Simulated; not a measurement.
# What other settings do to the phonons of TiGe (model cell, started as rocksalt type), part 2 of 2

Aim: a phonon run on TiGe (model cell, started as rocksalt type) at the usual settings, then tests of other inputs against it.

DFT PBE, scalar-relativistic, plane waves, PAW.

So far, highest frequency on the path or at a solved wavevector (cm⁻¹): step 2 (response at finite wavevector) 287; step 3 (q mesh 2×2×2) 287.

The structure was built from a prototype and need not be the compound's stable phase.

## Step 4: Test: Fermi-Dirac smearing 0.25 eV

The change under test: Fermi-Dirac smearing 0.25 eV. Smearing changes how the states near the Fermi level or the gap screen a displacement. Against the base run the input also has a 2×2×2 q mesh.

input.yaml

```yaml
crystal:
  lattice:
    - [0.0, 2.5967582877, 2.5967582877]
    - [2.5967582877, 0.0, 2.5967582877]
    - [2.5967582877, 2.5967582877, 0.0]
  atoms:
    - { symbol: Ti, position: [0.0, 0.0, 0.0] }
    - { symbol: Ge, position: [0.5, 0.5, 0.5] }
kpoints:
  mp_grid: { grid: [12, 12, 12] }
hamiltonian:
  xc: pbe
scf:
  occupations: { method: fermi_dirac, width: 0.25 }
output:
  eigenvalues: true
phonons:
  method: dfpt
  qmesh: [2, 2, 2]
  temperatures: { t_max: 1000, t_step: 50 }
  qpath:
    path:
      - [[0.0, 0.0, 0.0], [0.5, 0.0, 0.5], [0.625, 0.25, 0.625]]
      - [[0.375, 0.375, 0.75], [0.0, 0.0, 0.0], [0.5, 0.5, 0.5], [0.5, 0.25, 0.75], [0.5, 0.0, 0.5]]
    npoints: 10
```

The run is started by

```console
> dft run input.yaml --threads 4 --pin off --max-ram 7168MiB --backend cpu --events-out ev --progress --plain --runs-dir out
```

Numbers of over 12 decimals in the logs are rounded to 6 here.

What it wrote:

```text
band count auto-derived: 18 (N_el = 26.0; filled up to band 13; 17 by the electrons, moments and atoms)
[...]
Crystal: 2 atoms, lattice volume = 35.021 Å³
Basis set: ecut = 420 eV, 701 PW (Γ), exchange–correlation on 50×50×50 points (8 copies of the dense FFT grid, shifted against one another)
Bands: 18, of which v1, the nominal top of the filled ones, is band 13 counted from 1 (12 counted from 0)
Symmetry: 48 space group operations
k-points: 72 of 1728
[...]
SCF iter   1: F=—  HF=-6795.687462 eV  |F-HF|=—  |Δ(HF+E_count)|=         —  Δρ=3.84e-3  dr2=4.87e-3  ethr=1.77e-3  ⟨swp⟩=4.7  Hψ=5227  notcnv=0
[...]
SCF iter   9: F=-6795.686777 eV  HF=-6795.686777 eV  |F-HF|=1.82e-12  |Δ(HF+E_count)|=  2.09e-11  Δρ=7.52e-8  dr2=1.02e-12  ethr=1.00e-12  ⟨swp⟩=4.0  Hψ=5735  notcnv=0
SCF 1 converged in 9 iterations: F = -6795.686777 eV  dr2 = 1.02e-12
[...]
SCF iter   7: F=-6795.686777 eV  HF=-6795.686777 eV  |F-HF|=0.00e0  |Δ(HF+E_count)|=  1.82e-12  Δρ=2.42e-9  dr2=2.50e-15  ethr=1.00e-12  ⟨swp⟩=1.0  Hψ=2880  notcnv=0
SCF 2 converged in 7 iterations: F = -6795.686777 eV  dr2 = 2.50e-15
[...]
SCF converged after 9 iterations
Free energy (F): -6795.686777 eV
[...]
Internal energy: -6795.478064 eV  (E = F + TS)
E sigma→0 (E₀):  -6795.582421 eV
Entropy (-TS):   -0.208712 eV (-104.356 meV/atom)
Fermi energy:    12.335141 eV
[...]
--- Band table (eV; the first three rows and the last of 72) ---
  k-point 0: bands = [... 9 lower, 1.6049, 12.5207, 12.5207, 12.5207, 12.9427, 12.9427, 15.5952, 15.5952, ... 1 higher]
  k-point 1: bands = [... 9 lower, 1.7185, 12.2707, 12.4670, 12.4670, 12.7774, 12.7774, 15.2464, 15.9578, ... 1 higher]
  k-point 2: bands = [... 9 lower, 2.0529, 11.4864, 11.9904, 11.9904, 12.8732, 12.8732, 14.7123, 16.7433, ... 1 higher]
  k-point 71: bands = [... 9 lower, 4.6056, 9.5028, 9.5028, 10.3238, 14.0894, 14.0894, 14.1989, 14.5816, ... 1 higher]
[...]
ASR residual: 2.637e-3 → 0.000e0 eV/Å²; symmetrization residual: 3.648e-6 eV/Å²
  ASR residual per site (eV/Å²): 2.64e-3 2.42e-5
  Γ frequencies (cm⁻¹): 0.00 0.00 0.00 285.47 285.47 285.47
--- Phonons (arbitrary-q DFPT): 3 irreducible q on the 2×2×2 mesh ---
[...]
interpolated dispersion: 62 rows × 6 modes
[...]
```

Run time: 52 s. Hardware: 4 threads of Arm Neoverse V1, shared host; peak memory 1.1 GiB; 3.4 min of CPU time.

This step gave:

```yaml
sum_rule_residual_before_enforcement: 0.002637 eV/Å²
highest_frequency_on_the_path_or_at_a_solved_wavevector: 285.5 cm⁻¹
mean_frequency: 193.4 cm⁻¹
debye_temperature_second_moment: 381 K
logarithmic_mean_frequency: 179.1 cm⁻¹
highest_optical_mode_at_the_zone_centre_no_lo_to_term: 285.5 cm⁻¹
lowest_optical_zone_centre_mode: 285.5 cm⁻¹
lowest_mode_on_the_q_mesh_acoustic_modes_at_gamma_apart: 88.15 cm⁻¹
zero_point_energy_per_atom: 35.96 meV
heat_capacity_at_300_k: 23.06 J/(mol atoms K)
vibrational_entropy_at_300_k: 29.70 J/(mol atoms K)
```

Frequencies (cm⁻¹) solved at each irreducible wavevector; negative means imaginary. Frequencies by wavevector, by row:

| q in reciprocal lattice units | star | mode 1 | mode 2 | mode 3 | mode 4 | mode 5 | mode 6 |
| --- | --- | --- | --- | --- | --- | --- | --- |
| 0 0 0 | 1 | 0 | 0 | 0 | 285.5 | 285.5 | 285.5 |
| 0 0 -0.5 | 4 | 188.2 | 188.2 | 203.7 | 203.7 | 208.2 | 249.4 |
| 0 -0.5 -0.5 | 3 | 88.2 | 92.8 | 92.8 | 268.3 | 268.3 | 274.5 |

Patterns of degenerate modes are one choice out of their space. The modes at Γ (shares of kinetic energy by element, %):

| mode | frequency (cm⁻¹) | symmetry | Ti % | Ge % |
| --- | --- | --- | --- | --- |
| 1 | 0.0 | acoustic | 40 | 60 |
| 2 | 0.0 | acoustic | 40 | 60 |
| 3 | 0.0 | acoustic | 40 | 60 |
| 4 | 285.5 | T1u | 60 | 40 |
| 5 | 285.5 | T1u | 60 | 40 |
| 6 | 285.5 | T1u | 60 | 40 |

With Fermi-Dirac smearing 0.25 eV the modes at Γ move by up to 1.4 cm⁻¹.

## Step 5: Test: a typed displacement of 0.3 Å

The change under test: a typed displacement of 0.3 Å. A short step drowns in force noise and a long one picks up anharmonic terms. Against the base run the input also has finite displacements, to which this key belongs, in place of linear response, in the unit cell and a cap on SCF iterations.

input.yaml, the sections that differ from step 4:

```yaml
scf:
  occupations: { method: methfessel_paxton, width: 0.15 }
  max_iter: 80
phonons:
  method: fd
  supercell: [1, 1, 1]
  amplitude: 0.3
# crystal, kpoints, hamiltonian, output: as in step 4
```

What it wrote:

```text
[...]
Crystal: 2 atoms, lattice volume = 35.021 Å³
Basis set: ecut = 420 eV, 701 PW (Γ), exchange–correlation on 50×50×50 points (8 copies of the dense FFT grid, shifted against one another)
Bands: 17, of which v1, the nominal top of the filled ones, is band 13 counted from 1 (12 counted from 0)
Symmetry: 48 space group operations
k-points: 72 of 1728
[...]
SCF iter   1: F=—  HF=-6795.602293 eV  |F-HF|=—  |Δ(HF+E_count)|=         —  Δρ=6.14e-3  dr2=1.35e-2  ethr=1.77e-3  ⟨swp⟩=4.5  Hψ=5051  notcnv=0
[...]
SCF iter   8: F=-6795.600470 eV  HF=-6795.600470 eV  |F-HF|=1.77e-10  |Δ(HF+E_count)|=  4.36e-10  S|Δr|=    0.00e0  Δρ=8.55e-7  dr2=3.05e-10  ethr=3.85e-12  ⟨swp⟩=4.0  Hψ=3722  notcnv=0
SCF 1 converged in 8 iterations: F = -6795.600470 eV  dr2 = 3.05e-10
[...]
Symmetry: 8 space group operations
k-points: 163 of 1728 (time reversal used)
[...]
SCF iter   9: F=-6795.176244 eV  HF=-6795.176244 eV  |F-HF|=1.27e-11  |Δ(HF+E_count)|=   1.07e-9  S|Δr|=    0.00e0  Δρ=4.40e-7  dr2=3.96e-11  ethr=1.00e-12  ⟨swp⟩=4.0  Hψ=9609  notcnv=0
SCF 2 converged in 9 iterations: F = -6795.176244 eV  dr2 = 3.96e-11
[...]
SCF iter   9: F=-6795.176244 eV  HF=-6795.176244 eV  |F-HF|=2.00e-11  |Δ(HF+E_count)|=  1.15e-10  S|Δr|=    0.00e0  Δρ=4.87e-7  dr2=7.27e-11  ethr=1.00e-12  ⟨swp⟩=4.1  Hψ=9648  notcnv=0
SCF 3 converged in 9 iterations: F = -6795.176244 eV  dr2 = 7.27e-11
the harmonic batch is solved at displacements of 0.01875 Å and a dr2 threshold of 1.0e-9 eV too, to whose constants those of the typed 0.3 Å and 1.0e-9 eV are held (scf.occupations.method, Limitations)
SCF iter   1: F=—  HF=-6795.602293 eV  |F-HF|=—  |Δ(HF+E_count)|=         —  Δρ=6.14e-3  dr2=1.35e-2  ethr=1.77e-3  ⟨swp⟩=4.5  Hψ=5051  notcnv=0
[...]
SCF iter   8: F=-6795.600470 eV  HF=-6795.600470 eV  |F-HF|=1.77e-10  |Δ(HF+E_count)|=  4.36e-10  S|Δr|=    0.00e0  Δρ=8.55e-7  dr2=3.05e-10  ethr=3.85e-12  ⟨swp⟩=4.0  Hψ=3722  notcnv=0
SCF 4 converged in 8 iterations: F = -6795.600470 eV  dr2 = 3.05e-10
[...]
SCF iter   7: F=-6795.598935 eV  HF=-6795.598935 eV  |F-HF|=3.64e-12  |Δ(HF+E_count)|=   1.24e-9  S|Δr|=    0.00e0  Δρ=7.36e-7  dr2=9.70e-11  ethr=1.00e-12  ⟨swp⟩=3.0  Hψ=11234  notcnv=0
SCF 5 converged in 7 iterations: F = -6795.598935 eV  dr2 = 9.70e-11
[...]
SCF iter   7: F=-6795.598935 eV  HF=-6795.598935 eV  |F-HF|=6.00e-11  |Δ(HF+E_count)|=  4.00e-10  S|Δr|=    0.00e0  Δρ=6.56e-7  dr2=8.96e-11  ethr=1.00e-12  ⟨swp⟩=3.0  Hψ=11259  notcnv=0
SCF 6 converged in 7 iterations: F = -6795.598935 eV  dr2 = 8.96e-11
WARN: the harmonic batch is taken at displacements of 0.01875 Å and a dr2 threshold of 1.0e-9 eV from here on, in place of the typed 0.3 Å and 1.0e-9 eV, a step that its levels, its solves or its constants may not bear out (scf.occupations.method, Limitations); of what is allowed (1 % of a squared frequency or a pattern's product, and what the solves leave) the two part by 18.37
[...]
SCF iter   1: F=—  HF=-6795.602293 eV  |F-HF|=—  |Δ(HF+E_count)|=         —  Δρ=6.14e-3  dr2=1.35e-2  ethr=1.77e-3  ⟨swp⟩=4.5  Hψ=5051  notcnv=0
[...]
SCF iter   8: F=-6795.600470 eV  HF=-6795.600470 eV  |F-HF|=1.76e-10  |Δ(HF+E_count)|=  4.36e-10  S|Δr|=    0.00e0  Δρ=8.55e-7  dr2=3.05e-10  ethr=3.38e-12  ⟨swp⟩=4.0  Hψ=3740  notcnv=0
SCF 7 converged in 8 iterations: F = -6795.600470 eV  dr2 = 3.05e-10
[...]
SCF iter   7: F=-6795.600087 eV  HF=-6795.600087 eV  |F-HF|=2.55e-11  |Δ(HF+E_count)|=  4.55e-11  S|Δr|=    0.00e0  Δρ=2.66e-7  dr2=1.41e-11  ethr=1.00e-12  ⟨swp⟩=4.0  Hψ=9068  notcnv=0
SCF 8 converged in 7 iterations: F = -6795.600087 eV  dr2 = 1.41e-11
[...]
SCF iter   6: F=-6795.600087 eV  HF=-6795.600087 eV  |F-HF|=2.73e-12  |Δ(HF+E_count)|=  3.86e-10  S|Δr|=    0.00e0  Δρ=3.41e-7  dr2=2.30e-11  ethr=1.00e-12  ⟨swp⟩=4.0  Hψ=9223  notcnv=0
SCF 9 converged in 6 iterations: F = -6795.600087 eV  dr2 = 2.30e-11
the harmonic batch is taken at displacements of 0.009375 Å and a dr2 threshold of 8.8e-10 eV from here on, in place of 0.01875 Å and 1.0e-9 eV, a step that its levels, its solves or its constants may not bear out (scf.occupations.method, Limitations); of what is allowed (1 % of a squared frequency or a pattern's product, and what the solves leave) the two part by 0.03
SCF converged after 8 iterations
[...]
Free energy (F): -6795.600470 eV
[...]
Internal energy: -6795.601274 eV  (E = F + TS)
E sigma→0 (E₀):  -6795.600671 eV
Entropy (-TS):   0.000803 eV (0.402 meV/atom)
Fermi energy:    12.403527 eV
[...]
--- Band table (eV; the first three rows and the last of 72) ---
  k-point 0: bands = [... 9 lower, 1.6112, 12.5001, 12.5001, 12.5001, 12.9166, 12.9166, 15.6038, 15.6038]
  k-point 1: bands = [... 9 lower, 1.7248, 12.2535, 12.4473, 12.4473, 12.7540, 12.7540, 15.2511, 15.9621]
  k-point 2: bands = [... 9 lower, 2.0594, 11.4772, 11.9742, 11.9742, 12.8504, 12.8504, 14.7077, 16.7418]
  k-point 71: bands = [... 9 lower, 4.6134, 9.5023, 9.5023, 10.3197, 14.0695, 14.0695, 14.1702, 14.5613]
--- Phonons: 2 displaced members + reference (amplitude 0.009375 Å, Σ member SCF iterations 13) ---
  symmetry images taken by strict's conditions (phonons.symmetry_images: auto; settled by no image being taken that strict refuses)
  ASR residual: 2.189e-4 → 0.000e0 eV/Å²; symmetrization residual: 1.582e-5 eV/Å²
  largest component of a force at the reference: 4.2e-29 eV/Å
  ASR residual per site (eV/Å²): 2.19e-4 8.05e-6
  Γ frequencies (cm⁻¹): 0.00 0.00 0.00 286.93 286.93 286.93
[...]
```

The job ended after 20 s (4 threads; peak memory 0.45 GiB).

This step gave:

```yaml
sum_rule_residual_before_enforcement: 2.19e-4 eV/Å²
highest_optical_mode_at_the_zone_centre_no_lo_to_term: 286.9 cm⁻¹
lowest_optical_zone_centre_mode: 286.9 cm⁻¹
```

Patterns of degenerate modes are one choice out of their space. Modes at Γ, with each element's share of the kinetic energy:

| mode | frequency (cm⁻¹) | symmetry | Ti % | Ge % |
| --- | --- | --- | --- | --- |
| 1 | 0.0 | acoustic | 40 | 60 |
| 2 | 0.0 | acoustic | 40 | 60 |
| 3 | 0.0 | acoustic | 40 | 60 |
| 4 | 286.9 | T1u | 60 | 40 |
| 5 | 286.9 | T1u | 60 | 40 |
| 6 | 286.9 | T1u | 60 | 40 |

With finite displacements and a typed displacement of 0.3 Å in place of linear response, the modes at Γ move by less than 0.1 cm⁻¹. The program judged the typed step too long and went on with 0.009375 Å, as its log says.

## Step 6: Outcome

* highest optical mode at the zone centre (no LO-TO term), base: 287 cm⁻¹
* lowest optical zone-centre mode, base: 287 cm⁻¹
* highest optical mode at the zone centre (no LO-TO term), response accuracy low: 287 cm⁻¹
* lowest optical zone-centre mode, response accuracy low: 287 cm⁻¹
* highest optical mode at the zone centre (no LO-TO term), Fermi-Dirac smearing 0.25 eV: 285 cm⁻¹
* lowest optical zone-centre mode, Fermi-Dirac smearing 0.25 eV: 285 cm⁻¹
* highest optical mode at the zone centre (no LO-TO term), a typed displacement of 0.3 Å: 287 cm⁻¹
* lowest optical zone-centre mode, a typed displacement of 0.3 Å: 287 cm⁻¹

What this shows: Of the tests that ran, the largest move (1.4 cm⁻¹) comes with Fermi-Dirac smearing 0.25 eV. With response accuracy low the modes at Γ move by less than 0.1 cm⁻¹. With Fermi-Dirac smearing 0.25 eV the modes at Γ move by up to 1.4 cm⁻¹. With finite displacements and a typed displacement of 0.3 Å in place of linear response, the modes at Γ move by less than 0.1 cm⁻¹. The program judged the typed step too long and went on with 0.009375 Å, as its log says. With no gap, or one that is small against the smearing, the frequencies hang on the k mesh and the smearing, most of all near Kohn anomalies. The starting cell was built on a prototype and not taken from a measurement, so the phase need not exist. These are harmonic frequencies at zero temperature: anharmonic shifts, linewidths and thermal expansion are left out.

[Logs are printed without paths, hosts, clocks, repeated set-up lines and the standing remarks that a program may print on its own settings, such as how far it seeks lower states.]

[Hosts, paths, dates, database ids (printed as entryN), source tags and the programs' standing remarks are cut or masked in the printed files.]
